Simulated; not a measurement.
# TlIn2 (built on the sites of a database entry of TlBi2): phonon inputs changed, part 2 of 2

Wanted: the effect of changed and faulty phonon settings on TlIn2 (built on the sites of a database entry of TlBi2).

DFT PBE+D4, scalar-relativistic, plane waves, PAW.

So far, highest frequency on the path or at a solved wavevector (cm⁻¹): step 3 (response at finite wavevector) 112.

The structure was built from a prototype and need not be the compound's stable phase.

### 4. Test: Raman by displacements

The change under test: Raman by displacements. Against the base run the input also has a cap on SCF iterations.

input.yaml

```yaml
crystal:
  lattice:
    - [5.4181064201, 0.0, 0.0]
    - [-2.70905321, 4.6922178002, 0.0]
    - [0.0, 0.0, 3.2630728204]
  atoms:
    - { symbol: Tl, position: [0.0, 0.0, 0.0] }
    - { symbol: In, position: [0.6666666667, 0.3333333333, 0.5] }
    - { symbol: In, position: [0.3333333333, 0.6666666667, 0.5] }
kpoints:
  mp_grid: { grid: [10, 10, 12] }
hamiltonian:
  xc: pbe
  dispersion: d4
scf:
  occupations: { method: methfessel_paxton, width: 0.15 }
  max_iter: 60
output:
  eigenvalues: true
phonons:
  method: fd
  supercell: [1, 1, 1]
  raman: true
```

Launch:

```
$ dft run input.yaml --threads 8 --pin off --max-ram 14336MiB --backend cpu --events-out ev --progress --plain --runs-dir out
```

Numbers of over 12 decimals in the logs are rounded to 6 here.

The program printed:

```text
Error: invalid value for `phonons.raman`: set with method: fd — Raman tensors are formed of the response to a field inside a basis, which finite displacements do not solve; remove raman or use method: dfpt
```

Wall time 0.02 s (8 threads of Arm Neoverse V2, shared host); peak memory 0.031 GiB.

The input was rejected at the start.

The program's message: “Error: invalid value for `phonons.raman`: set with method: fd — Raman tensors are formed of the response to a field inside a basis, which finite displacements do not solve; remove raman or use method: …”

The fault put into the input: Raman tensors asked of finite displacements.

### 5. Test: Gaussian smearing 0.01 eV

The change under test: Gaussian smearing 0.01 eV. Smearing changes how the states near the Fermi level or the gap screen a displacement. Against the base run the input also has a 2×2×2 q mesh.

input.yaml, the sections that differ from step 4:

```yaml
scf:
  occupations: { method: gaussian, width: 0.01 }
phonons:
  method: dfpt
  qmesh: [2, 2, 2]
  temperatures: { t_max: 1000, t_step: 50 }
  qpath:
    path:
      - [[0.0, 0.0, 0.0], [0.5, 0.0, 0.0], [0.33333333, 0.33333333, 0.0], [0.0, 0.0, 0.0], [0.0, 0.0, 0.5], [0.5, 0.0, 0.5], [0.33333333, 0.33333333, 0.5], [0.0, 0.0, 0.5]]
      - [[0.5, 0.0, 0.5], [0.5, 0.0, 0.0]]
      - [[0.33333333, 0.33333333, 0.5], [0.33333333, 0.33333333, 0.0]]
    npoints: 10
# crystal, kpoints, hamiltonian, output: as in step 4
```

The program printed:

```text
[...]
Crystal: 3 atoms, lattice volume = 82.957 Å³
Basis set: ecut = 420 eV, 1637 PW (Γ), exchange–correlation on 80×80×48 points (8 copies of the dense FFT grid, shifted against one another)
Bands: 24, of which v1, the nominal top of the filled ones, is band 20 counted from 1 (19 counted from 0)
Symmetry: 24 space group operations
k-points: 98 of 1200
[...]
SCF iter   1: F=—  HF=-22640.858031 eV  |F-HF|=—  |Δ(HF+E_count)|=         —  Δρ=7.31e-4  dr2=3.23e-4  ethr=1.77e-3  ⟨swp⟩=6.6  Hψ=11045  notcnv=0
[...]
SCF iter   8: F=-22640.855290 eV  HF=-22640.855290 eV  |F-HF|=7.28e-12  |Δ(HF+E_count)|=  1.49e-10  Δρ=1.25e-7  dr2=7.61e-12  ethr=1.00e-12  ⟨swp⟩=6.6  Hψ=12283  notcnv=0
SCF 1 converged in 8 iterations: F = -22640.855290 eV  dr2 = 7.61e-12
[...]
SCF converged after 8 iterations
Free energy (F): -22640.855290 eV
[...]
Internal energy: -22640.855245 eV  (E = F + TS)
E sigma→0 (E₀):  -22640.855268 eV
Entropy (-TS):   -0.000045 eV (-0.015 meV/atom)
Fermi energy:    9.908307 eV
[...]
--- Band table (eV; the first three rows and the last of 98) ---
  k-point 0: bands = [... 16 lower, 6.1067, 7.1981, 9.1531, 9.1531, 9.1780, 9.1780, 15.0494, 18.6585]
  k-point 1: bands = [... 16 lower, 6.1698, 7.2905, 9.2462, 9.2462, 9.3042, 9.3042, 13.9222, 19.7073]
  k-point 2: bands = [... 16 lower, 6.3480, 7.5714, 9.5182, 9.5182, 9.6756, 9.6756, 12.0663, 17.7925]
  k-point 97: bands = [... 16 lower, 6.1669, 6.7208, 7.5316, 7.9321, 8.4162, 13.2181, 14.3217, 14.3283]
[...]
ASR residual: 2.718e-5 → 0.000e0 eV/Å²; symmetrization residual: 2.376e-5 eV/Å²
[...]
ASR residual per site (eV/Å²): 8.86e-6 2.72e-5 2.72e-5
  Γ frequencies (cm⁻¹): 0.00 0.00 0.00 13.74 39.98 70.85 70.85 110.60 110.60
--- Phonons (arbitrary-q DFPT): 4 irreducible q on the 2×2×2 mesh ---
[...]
interpolated dispersion: 93 rows × 9 modes
[...]
```

The job ended after 94 s (8 threads; peak memory 1.5 GiB; 12 min of CPU time).

This step gave:

- sum-rule residual before enforcement: 2.72e-5 eV/Å²
- lowest frequency on the path: -8.951 cm⁻¹
- highest frequency on the path or at a solved wavevector: 114.5 cm⁻¹
- highest optical mode at the zone centre (no LO-TO term): 110.6 cm⁻¹
- lowest optical zone-centre mode: 13.74 cm⁻¹
- lowest mode on the q mesh (acoustic modes at Γ apart): -8.95 cm⁻¹

Frequencies (cm⁻¹) solved at each irreducible wavevector; negative means imaginary. Frequencies by wavevector, by row:

| q in reciprocal lattice units | star | mode 1 | mode 2 | mode 3 | mode 4 | mode 5 | mode 6 | mode 7 | mode 8 | mode 9 |
| --- | --- | --- | --- | --- | --- | --- | --- | --- | --- | --- |
| 0 0 0 | 1 | 0 | 0 | 0 | 13.7 | 40 | 70.8 | 70.8 | 110.6 | 110.6 |
| 0 0 -0.5 | 1 | 39 | 39 | 43.9 | 43.9 | 84.4 | 90.7 | 95.3 | 97.7 | 97.7 |
| 0 -0.5 0 | 3 | -8.9 | 18.1 | 29.3 | 39.8 | 41.2 | 41.3 | 67.9 | 85.1 | 114.5 |
| 0 -0.5 -0.5 | 3 | 33.7 | 34.3 | 40.9 | 61.3 | 73.8 | 84.8 | 94.2 | 100.5 | 104.8 |

Patterns of degenerate modes are one choice out of their space. The modes at Γ (shares of kinetic energy by element, %):

| mode | frequency (cm⁻¹) | symmetry | Tl % | In % |
| --- | --- | --- | --- | --- |
| 1 | 0.0 | acoustic | 47 | 53 |
| 2 | 0.0 | acoustic | 47 | 53 |
| 3 | 0.0 | acoustic | 47 | 53 |
| 4 | 13.7 | B1g | 0 | 100 |
| 5 | 40.0 | A2u | 53 | 47 |
| 6 | 70.8 | E1u | 53 | 47 |
| 7 | 70.8 | E1u | 53 | 47 |
| 8 | 110.6 | E2g | 0 | 100 |
| 9 | 110.6 | E2g | 0 | 100 |

Displacements in mode 4 (13.7 cm⁻¹), the largest set to 1:
```
Tl1  0.00  0.00  0.00
In2  0.00  0.00 -1.00
In3  0.00  0.00  1.00
```

Displacements in mode 7 (70.8 cm⁻¹), the largest set to 1:
```
Tl1  1.00  0.00  0.00
In2 -0.89  0.00  0.00
In3 -0.89  0.00  0.00
```

With Gaussian smearing 0.01 eV the modes at Γ move by up to 10.8 cm⁻¹.

### 6. Results

```json
{"highest optical mode at the zone centre (no LO-TO term), base": "106 cm⁻¹", "lowest optical zone-centre mode, base": "3.0 cm⁻¹", "highest optical mode at the zone centre (no LO-TO term), Gaussian smearing 0.01 eV": "111 cm⁻¹", "lowest optical zone-centre mode, Gaussian smearing 0.01 eV": "13.7 cm⁻¹"}
```

In words: With Raman by displacements the run was refused at the start: Raman tensors asked of finite displacements. With Gaussian smearing 0.01 eV the modes at Γ move by up to 10.8 cm⁻¹. With no gap, or one that is small against the smearing, the frequencies hang on the k mesh and the smearing, most of all near Kohn anomalies. The phonon runs are without spin polarisation, although the cell has an odd electron count. An optical mode within 15 cm⁻¹ of zero is at the mercy of small errors in the force constants, and even its sign is uncertain. Spin-orbit coupling is left out, which can matter for the heavy elements here. A phonon run warned that its eigensolver left some bands unconverged in a pass. In the phonons the program treats the change of the C6 weights of the dispersion term with coordination only in part. The starting cell was built on a prototype and not taken from a measurement, so the phase need not exist. These are harmonic frequencies at zero temperature: anharmonic shifts, linewidths and thermal expansion are left out.

[Logs are printed without paths, hosts, clocks, repeated set-up lines and the standing remarks that a program may print on its own settings, such as how far it seeks lower states.]

[Hosts, paths, dates, database ids (printed as entryN), source tags and the programs' standing remarks are cut or masked in the printed files.]
